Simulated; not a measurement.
# V(100) / 3 layers MgO / V(100): current against voltage, part 2 of 2

How does V(100) / 3 layers MgO / V(100) conduct as the bias rises, and where does the voltage fall?

unnamed code; plane-wave DFT, PBE+D3(BJ), PAW files; relaxation of a short slab with its lowest layers held; PAW set soft_1 (the session's first sound run).

So far. Step 2 (Relaxation of a short slab): The largest force component on a free atom ends at 0.021 eV/Å, under the tolerance of 0.03, after 8 steps.

**3. Under bias**

Bulk layers are now laid under and over the relaxed middle, so that the leads repeat exactly. The density is solved on a 6×6 mesh with one point along the slab's normal, since vacuum closes the cell; the transmission takes a finer 18×18 mesh, because tunnelling weighs small parts of the zone. The current is taken at 300 K, and the energy step of 0.036 eV resolves that Fermi function; the density is filled with the wider smearing of 0.1 eV, which the coarser mesh needs. The outer part of each lead acts as a reservoir.

This step: plane-wave DFT, PBE, PAW files; density and current solved under bias between two reservoirs (Landauer), middle relaxed in a short slab, bulk layers laid on; PAW set soft_1.

System of this step: V(100) / 3 layers MgO / V(100). The cell holds 37 atoms: 31 V, 3 O and 3 Mg. Cell: a = 3.026 Å, b = 3.026 Å, c = 65.561 Å, α = 90.0°, β = 90.0°, γ = 90.0°. It derives from MgO and V. Regions: left lead, 16 atoms (16 V); barrier, 6 atoms (3 O and 3 Mg); right lead, 15 atoms (15 V). Vacuum lies along c.

input.yaml

```yaml
crystal:
  lattice:
    - [3.026, 0.0, 0.0]
    - [0.0, 3.026, 0.0]
    - [0.0, 0.0, 65.5610254778]
  atoms:
    - { symbol: V, position: [0.5, 0.5, 0.1067707521] }
    - { symbol: V, position: [0.0, 0.0, 0.1298484875] }
    - { symbol: V, position: [0.5, 0.5, 0.152926223] }
    - { symbol: V, position: [0.0, 0.0, 0.1760039584] }
    - { symbol: V, position: [0.5, 0.5, 0.1990816938] }
    - { symbol: V, position: [0.0, 0.0, 0.2221594292] }
    - { symbol: V, position: [0.5, 0.5, 0.2452371647] }
    - { symbol: V, position: [0.0, 0.0, 0.2683149001] }
    - { symbol: V, position: [0.5, 0.5, 0.2913926355] }
    - { symbol: V, position: [0.0, 0.0, 0.3144703709] }
    - { symbol: V, position: [0.5, 0.5, 0.3375481063] }
    - { symbol: V, position: [0.0, 0.0, 0.3606258418] }
    - { symbol: V, position: [0.5, 0.5, 0.3837035772] }
    - { symbol: V, position: [0.0, 0.0, 0.4067813126] }
    - { symbol: V, position: [0.5, 0.5, 0.4294353389] }
    - { symbol: V, position: [0.0, 0.0, 0.4487884376] }
    - { symbol: O, position: [0.0, 0.0, 0.4801089992] }
    - { symbol: Mg, position: [0.5, 0.5, 0.4790440523] }
    - { symbol: O, position: [0.5, 0.5, 0.5114334863] }
    - { symbol: Mg, position: [0.0, 0.0, 0.5114317638] }
    - { symbol: O, position: [0.0, 0.0, 0.5427464439] }
    - { symbol: Mg, position: [0.5, 0.5, 0.5438213542] }
    - { symbol: V, position: [0.0, 0.0, 0.5739684596] }
    - { symbol: V, position: [0.5, 0.5, 0.5932186874] }
    - { symbol: V, position: [0.0, 0.0, 0.6162964228] }
    - { symbol: V, position: [0.5, 0.5, 0.6393741582] }
    - { symbol: V, position: [0.0, 0.0, 0.6624518937] }
    - { symbol: V, position: [0.5, 0.5, 0.6855296291] }
    - { symbol: V, position: [0.0, 0.0, 0.7086073645] }
    - { symbol: V, position: [0.5, 0.5, 0.7316850999] }
    - { symbol: V, position: [0.0, 0.0, 0.7547628353] }
    - { symbol: V, position: [0.5, 0.5, 0.7778405708] }
    - { symbol: V, position: [0.0, 0.0, 0.8009183062] }
    - { symbol: V, position: [0.5, 0.5, 0.8239960416] }
    - { symbol: V, position: [0.0, 0.0, 0.847073777] }
    - { symbol: V, position: [0.5, 0.5, 0.8701515125] }
    - { symbol: V, position: [0.0, 0.0, 0.8932292479] }
kpoints:
  mp_grid: { grid: [6, 6, 1] }
hamiltonian:
  xc: pbe
  pseudopotentials: { kind: paw, paw: { folder: soft_1 } }
scf:
  occupations: { method: fermi_dirac, width: 0.1 }
  max_iter: 80
output:
  current_voltage:
    leads: [[5, 7], [30, 32]]
    bias: [0.25, 0.5, 1.0]
    kmesh: [18, 18]
    de: 0.036
    electrode_ends: [15, 22]
  write_potential: true
  write_density: true
  volumetric_format: npy
  elf: true
```

Command:

```bash
$ dft run input.yaml --threads 4 --pin off --max-ram 15360MiB --backend cpu --events-out ev --progress --plain --runs-dir out
```

Numbers of over 12 decimals in the logs are rounded to 6 here.

Log:

```text
[...]
Crystal: 37 atoms, lattice volume = 600.321 Å³
Basis set: ecut = 420 eV, 11579 PW (Γ)
Bands: 271, of which v1, the nominal top of the filled ones, is band 226 counted from 1 (225 counted from 0)
Symmetry: 8 space group operations
[...]
k-points: 10 of 36
[...]
SCF iter   1: F=—  HF=-97787.318027 eV  |F-HF|=—  |Δ(HF+E_count)|=         —  Δρ=1.08e-1  dr2=1.46e3  ethr=3.10e-3  ⟨swp⟩=8.6  Hψ=12569  notcnv=0
[...]
SCF iter  16: F=-97763.137901 eV  HF=-97763.137901 eV  |F-HF|=1.61e-8  |Δ(HF+E_count)|=   5.49e-8  Δρ=1.77e-6  dr2=3.42e-8  ethr=2.22e-11  ⟨swp⟩=20.0  Hψ=14923  notcnv=0
SCF 1 converged in 16 iterations: F = -97763.137901 eV  dr2 = 3.42e-8
[...]
bias +0 V, iteration  1: dr2 3.34e-1 eV, mean Fermi level 11.9688 eV
bias +0 V, iteration  2: dr2 3.67e-3 eV, mean Fermi level 11.9700 eV
bias +0 V, iteration  3: dr2 9.91e-4 eV, mean Fermi level 11.9683 eV
bias +0 V, iteration  4: dr2 1.31e-4 eV, mean Fermi level 11.9692 eV
bias +0 V, iteration  5: dr2 4.04e-5 eV, mean Fermi level 11.9692 eV
bias +0 V, iteration  6: dr2 1.61e-5 eV, mean Fermi level 11.9692 eV
bias +0 V, iteration  7: dr2 1.10e-6 eV, mean Fermi level 11.9693 eV
bias +0 V, iteration  8: dr2 5.40e-8 eV, mean Fermi level 11.9693 eV
bias +0.25 V, iteration  1: dr2 8.63e2 eV, mean Fermi level 11.9724 eV
bias +0.25 V, iteration  2: dr2 2.24e2 eV, mean Fermi level 11.9675 eV
bias +0.25 V, iteration  3: dr2 1.68e0 eV, mean Fermi level 11.9655 eV
bias +0.25 V, iteration  4: dr2 7.02e-3 eV, mean Fermi level 11.9664 eV
bias +0.25 V, iteration  5: dr2 1.84e-4 eV, mean Fermi level 11.9665 eV
bias +0.25 V, iteration  6: dr2 3.33e-5 eV, mean Fermi level 11.9664 eV
bias +0.25 V, iteration  7: dr2 5.83e-6 eV, mean Fermi level 11.9664 eV
bias +0.25 V, iteration  8: dr2 1.25e-6 eV, mean Fermi level 11.9664 eV
bias +0.25 V, iteration  9: dr2 1.90e-7 eV, mean Fermi level 11.9664 eV
bias +0.25 V, iteration 10: dr2 3.44e-8 eV, mean Fermi level 11.9664 eV
bias +0.5 V, iteration  1: dr2 6.59e-5 eV, mean Fermi level 11.9635 eV
bias +0.5 V, iteration  2: dr2 1.90e-5 eV, mean Fermi level 11.9635 eV
bias +0.5 V, iteration  3: dr2 2.33e-6 eV, mean Fermi level 11.9635 eV
bias +0.5 V, iteration  4: dr2 5.36e-7 eV, mean Fermi level 11.9635 eV
bias +0.5 V, iteration  5: dr2 2.00e-7 eV, mean Fermi level 11.9635 eV
bias +0.5 V, iteration  6: dr2 5.63e-8 eV, mean Fermi level 11.9635 eV
bias +1 V, iteration  1: dr2 9.78e-5 eV, mean Fermi level 11.9577 eV
bias +1 V, iteration  2: dr2 2.46e-5 eV, mean Fermi level 11.9577 eV
bias +1 V, iteration  3: dr2 5.84e-6 eV, mean Fermi level 11.9577 eV
bias +1 V, iteration  4: dr2 9.63e-7 eV, mean Fermi level 11.9577 eV
bias +1 V, iteration  5: dr2 2.61e-7 eV, mean Fermi level 11.9577 eV
bias +1 V, iteration  6: dr2 1.06e-7 eV, mean Fermi level 11.9577 eV
bias +1 V, iteration  7: dr2 3.54e-8 eV, mean Fermi level 11.9577 eV
transmission: 205 of 2035 steps passed
transmission: 407 of 2035 steps passed
[...]
transmission: 2035 of 2035 steps passed
[...]
SCF converged after 16 iterations
Free energy (F): -97763.137901 eV
[...]
Internal energy: -97761.431024 eV  (E = F + TS)
E sigma→0 (E₀):  -97762.284462 eV
Entropy (-TS):   -1.706877 eV (-46.132 meV/atom)
Fermi energy:    11.964460 eV
[...]
--- Band table (eV; the first three rows and the last of 10) ---
  k-point 0: bands = [... 222 lower, 12.3781, 12.3811, 12.4084, 12.4084, 12.4262, 12.4262, 12.4478, 12.4584, ... 41 higher]
  k-point 1: bands = [... 222 lower, 12.2021, 12.2154, 12.2289, 12.2951, 12.2966, 12.2993, 12.3213, 12.4023, ... 41 higher]
  k-point 2: bands = [... 222 lower, 12.0701, 12.0774, 12.1297, 12.1793, 12.1847, 12.2073, 12.2105, 12.2296, ... 41 higher]
  k-point 9: bands = [... 222 lower, 11.7050, 11.8178, 11.8178, 12.1453, 12.1453, 12.2467, 12.2467, 12.6437, ... 41 higher]
--- Current–voltage curve ---
  leads      : [5, 7] from 7.00 to 26.67 and [30, 32] from 38.89 to 58.56 Å, reservoirs outside 19.52 and 46.04
  electrodes : end at 29.42 and 37.63 Å
  density    : 523 bands, filled at a thermal energy of 1.000e-1 eV; current at 300 K
  bias (V)   current (A)   every other point   every other energy   edges, levels   drop (V)   electrons moved   misfit (meV)   iterations
        +0      0.0000e0            0.0000e0             0.0000e0        0.0000e0     +0.000            0.00e0           35.7   8
     +0.25     2.2201e-8           2.5789e-8            2.2185e-8      9.6143e-10     +0.250           2.77e-3           36.0   10
      +0.5     4.4566e-8           4.8802e-8            4.4555e-8       2.3795e-9     +0.500           5.54e-3           36.1   6
        +1     6.2818e-8           7.0669e-8            6.2594e-8       2.5549e-8     +0.999           1.11e-2           36.3   7
  At 0 V the conductance is 9.0375e-8 S, 9.8699e11 S/m².
```

Elapsed: 21 min, on 4 threads of Intel Xeon Platinum 8375C at 2.90GHz (Ice Lake), shared host; peak memory 7.3 GiB; 78 min of CPU time.

This run has no spin polarisation although its electron count is odd.

This step gave:

| Item | Value |
| --- | --- |
| free energy | -97763.1379 eV |
| energy at zero smearing | -97762.2845 eV |
| Fermi energy | 11.96 eV |
| conductance at 0 V | 9.87e11 S/m² |
| conductance at 0 V per cell | 0.001166 G₀ |
| current at 0.25 V | 2.22e-8 A |
| voltage drop at 0.25 V | 0.2498 V |
| current at 0.5 V | 4.46e-8 A |
| voltage drop at 0.5 V | 0.4996 V |
| current at 1 V | 6.28e-8 A |
| voltage drop at 1 V | 0.9993 V |
| cell area | 9.157 Å² |
| I/V at the lowest positive bias, per cell | 0.001146 G₀ |

Cell area 9.157 Å². Current through one cell, I against bias:

| bias (V) | current through one cell, I (nA) |
| --- | --- |
| 0.000 | 0 |
| 0.250 | 22.2 |
| 0.500 | 44.6 |
| 1.000 | 62.8 |

Curves for up to five of the biases; the window between the two Fermi levels is ±V/2. Table of transmission per spin, zone mean by energy, zero at the mean Fermi level; read off at these points:

| energy (eV) | 0 V | 0.25 V | 0.5 V | 1 V |
| --- | --- | --- | --- | --- |
| -0.792 | - | - | - | 4.2e-4 |
| -0.720 | - | - | - | 4.1e-4 |
| -0.648 | - | - | - | 4.8e-4 |
| -0.540 | - | - | 0.00113 | 4.7e-4 |
| -0.468 | - | - | 8.0e-4 | 6.8e-4 |
| -0.396 | - | 7.7e-4 | 8.7e-4 | 0.00105 |
| -0.324 | - | 7.2e-4 | 5.8e-4 | 0.00103 |
| -0.252 | 0.00394 | 0.00104 | 7.6e-4 | 7.0e-4 |
| -0.144 | 0.00230 | 0.00116 | 7.0e-4 | 0.00420 |
| -0.072 | 0.00126 | 0.00126 | 9.3e-4 | 0.00180 |
| 0.000 | 0.00113 | 0.00113 | 0.00138 | 4.8e-4 |
| 0.072 | 0.00107 | 0.00101 | 0.00121 | 3.7e-4 |
| 0.144 | 9.6e-4 | 9.1e-4 | 0.00120 | 3.7e-4 |
| 0.252 | 0.00113 | 0.00103 | 0.00187 | 7.6e-4 |
| 0.324 | - | 0.00107 | 7.6e-4 | 5.0e-4 |
| 0.396 | - | 8.5e-4 | 5.4e-4 | 2.5e-4 |
| 0.468 | - | - | 5.4e-4 | 2.2e-4 |
| 0.540 | - | - | 4.7e-4 | 4.0e-4 |
| 0.648 | - | - | - | 3.4e-4 |
| 0.720 | - | - | - | 3.1e-4 |
| 0.792 | - | - | - | 3.7e-4 |

The open channels of the leads at 0 V, zone mean by energy, zero at the Fermi level:

| energy (eV) | channels left | channels right |
| --- | --- | --- |
| -0.288 | 2.77 | 2.77 |
| -0.252 | 2.98 | 2.98 |
| -0.216 | 2.90 | 2.95 |
| -0.180 | 2.82 | 2.82 |
| -0.144 | 2.79 | 2.80 |
| -0.108 | 2.77 | 2.73 |
| -0.072 | 2.61 | 2.61 |
| -0.036 | 2.50 | 2.50 |
| 0.000 | 2.44 | 2.44 |
| 0.036 | 2.39 | 2.42 |
| 0.072 | 2.33 | 2.33 |
| 0.108 | 2.19 | 2.22 |
| 0.144 | 2.10 | 2.10 |
| 0.180 | 2.05 | 2.05 |
| 0.216 | 1.98 | 2.01 |
| 0.252 | 1.84 | 1.84 |
| 0.288 | 1.71 | 1.71 |

Table of Hartree potential energy less that at 0 V, planar mean by z:

| z (Å) | 0.25 V (eV) | 0.5 V (eV) | 1 V (eV) |
| --- | --- | --- | --- |
| 2.5 | 0.0634 | 0.127 | 0.253 |
| 5.0 | 0.120 | 0.240 | 0.480 |
| 7.5 | 0.122 | 0.244 | 0.488 |
| 10.0 | 0.122 | 0.244 | 0.489 |
| 12.5 | 0.122 | 0.244 | 0.488 |
| 15.0 | 0.122 | 0.244 | 0.488 |
| 17.5 | 0.122 | 0.243 | 0.487 |
| 20.0 | 0.122 | 0.244 | 0.488 |
| 22.5 | 0.122 | 0.244 | 0.487 |
| 25.0 | 0.122 | 0.244 | 0.489 |
| 27.5 | 0.121 | 0.242 | 0.485 |
| 30.0 | 0.120 | 0.240 | 0.481 |
| 32.5 | 0.0386 | 0.0773 | 0.155 |
| 35.0 | -0.0667 | -0.133 | -0.266 |
| 37.5 | -0.128 | -0.256 | -0.511 |
| 40.0 | -0.127 | -0.254 | -0.509 |
| 42.5 | -0.128 | -0.256 | -0.512 |
| 45.0 | -0.128 | -0.255 | -0.511 |
| 47.5 | -0.128 | -0.257 | -0.513 |
| 50.0 | -0.128 | -0.255 | -0.511 |
| 52.5 | -0.128 | -0.256 | -0.511 |
| 55.0 | -0.128 | -0.255 | -0.512 |
| 57.5 | -0.128 | -0.256 | -0.512 |
| 60.0 | -0.131 | -0.261 | -0.523 |
| 62.5 | -0.0826 | -0.166 | -0.331 |
| 65.0 | -0.0170 | -0.0343 | -0.0683 |

ELF in the ca plane at fractional y = 0.000, with atoms of V and O and Mg within 0.2 Å of it. It is the smooth field of the valence electrons, not physical close to the nuclei.

Values, 5 rows by 16 columns, each cell a mean:
```
0.48 0.41 0.65 0.71 0.18 0.18 0.67 0.69 0.37 0.52 0.31 0.49 0.42 0.34 0.47 0.43
0.31 0.16 0.37 0.39 0.05 0.05 0.35 0.41 0.15 0.29 0.49 0.24 0.29 0.48 0.26 0.27
0.49 0.27 0.14 0.11 0.06 0.07 0.10 0.14 0.25 0.48 0.48 0.38 0.46 0.47 0.41 0.43
0.30 0.20 0.51 0.56 0.08 0.08 0.50 0.57 0.18 0.30 0.46 0.26 0.27 0.46 0.27 0.27
0.54 0.47 0.63 0.69 0.20 0.19 0.67 0.65 0.43 0.59 0.26 0.55 0.47 0.29 0.53 0.48
```
Columns run along c (16.0 Å, from fractional 0.44 to 0.68 of the cell), rows up along a (3.0 Å). Atoms in or near the plane, at fractional coordinates: V at (0.45, 0.00), O at (0.48, 0.00), Mg at (0.51, 0.00), O at (0.54, 0.00), V at (0.57, 0.00), V at (0.62, 0.00), V at (0.66, 0.00).

Electrostatic potential energy in the ca plane at fractional y = 0.000, with atoms of V and O and Mg within 0.2 Å of it. With pseudopotentials it is smooth inside the atoms' cores, unlike the true potential.

Ten even steps from '0' (-32 eV) to '9' (14 eV), each cell a mean:
```
95110289971001699400028610387100287201772000
98422699985225899732268976898633789867985224
99888999999889999988899999999888899999998888
99999999999999999999999999999999999999999999
99999999999999999999999999999999999999999999
99755899997557999865589999999877899999997557
96201489983002799510148832598400488524883101
94011179961111598301027500187000177100661110
```
Columns run along c (16.0 Å, from fractional 0.34 to 0.59 of the cell; values clipped at the 3rd and 97th percentile), rows up along a (3.0 Å). Atoms in or near the plane, at fractional coordinates: V at (0.36, 0.00), V at (0.41, 0.00), V at (0.45, 0.00), O at (0.48, 0.00), Mg at (0.51, 0.00), O at (0.54, 0.00), V at (0.57, 0.00).

Valence density in the ca plane at fractional y = 0.000, with atoms of V and O and Mg within 0.2 Å of it. It is the smooth field of the valence electrons, not physical close to the nuclei.

Ten steps, logarithmic in the rise over the least value, from '0' (0 e/Å³) to '9' (21 e/Å³), each cell a mean:
```
13788511125886211378742467531598413676325886
12455211113553111245421234310133101343212554
11111111111111111111100011100000000111001111
11111111111111111111100000000000000000000111
11111111111111111111100000000000000000000111
11232111112332111123210122210000001222101232
12576411124775211367631355421366212465314675
14798521126897311479852477631699513676426897
```
Columns run along c (16.0 Å, from fractional 0.34 to 0.59 of the cell), rows up along a (3.0 Å). Atoms in or near the plane, at fractional coordinates: V at (0.36, 0.00), V at (0.41, 0.00), V at (0.45, 0.00), O at (0.48, 0.00), Mg at (0.51, 0.00), O at (0.54, 0.00), V at (0.57, 0.00).

The biased cycles converged, and the potential of a lead differs from one period to the next by at most 36 meV, within some hundredths of an eV as wanted.

By hand: at 1 V the transmission averages 7.6e-4 per spin between −V/2 and V/2, so I ≈ G0 T V = 7.748×10⁻⁵ S × 7.6e-4 × 1 V = 5.9e-8 A, against 6.3e-8 A from the program's sum.

**4. Differences of the sweep**

This step: plane-wave DFT, PBE, PAW files; density and current solved under bias between two reservoirs (Landauer), differences of the sweep; PAW set soft_1.

dI/dV by differences against bias:

| bias (V) | dI/dV by differences (G0 a cell) |
| --- | --- |
| 0.125 | 0.00115 |
| 0.375 | 0.00115 |
| 0.750 | 4.7e-4 |

**5. Summary of results**

```json
{
  "conductance at 0 V": "9.9e11 S/m²",
  "current density at 0.25 V": "2.42e11 A/m²",
  "current density at 0.5 V": "4.87e11 A/m²",
  "current density at 1 V": "6.86e11 A/m²",
  "voltage drop at 1 V": "0.999 V"
}
```

What this shows: The junction passes 6.9e11 A/m² at 1 V and has a conductance of 9.9e11 S/m² at 0 V. With 0.0012 G0 per surface cell the junction is in the tunnelling regime. 99.9 % of the bias falls between the cuts in the two leads at 1 V, the rest at the reservoirs. I/V changes by a factor of 0.71 from 0.25 to 1 V: the curve is sublinear. Inside the window of the last bias the transmission varies by a factor of 19, so the current hangs on where the levels lie against the Fermi energies. The program's estimate of what unresolved edges and levels may hide is 0.41 times the current at worst; it passes a fifth at 1 V, so those currents, and ratios taken from them, are uncertain by as much. On every other k-point the current differs by up to 16 % (at 0.25 V), so the mesh isn't converged. A semilocal functional makes the barrier's gap too small, which is expected to leave the current too high. The MgO is strained by 1.6 % in plane.

[Logs are printed without paths, hosts, clocks, repeated set-up lines and the standing remarks that a program may print on its own settings, such as how far it seeks lower states.]

[Hosts, paths, dates, database ids (printed as entryN), source tags and the programs' standing remarks are cut or masked in the printed files.]
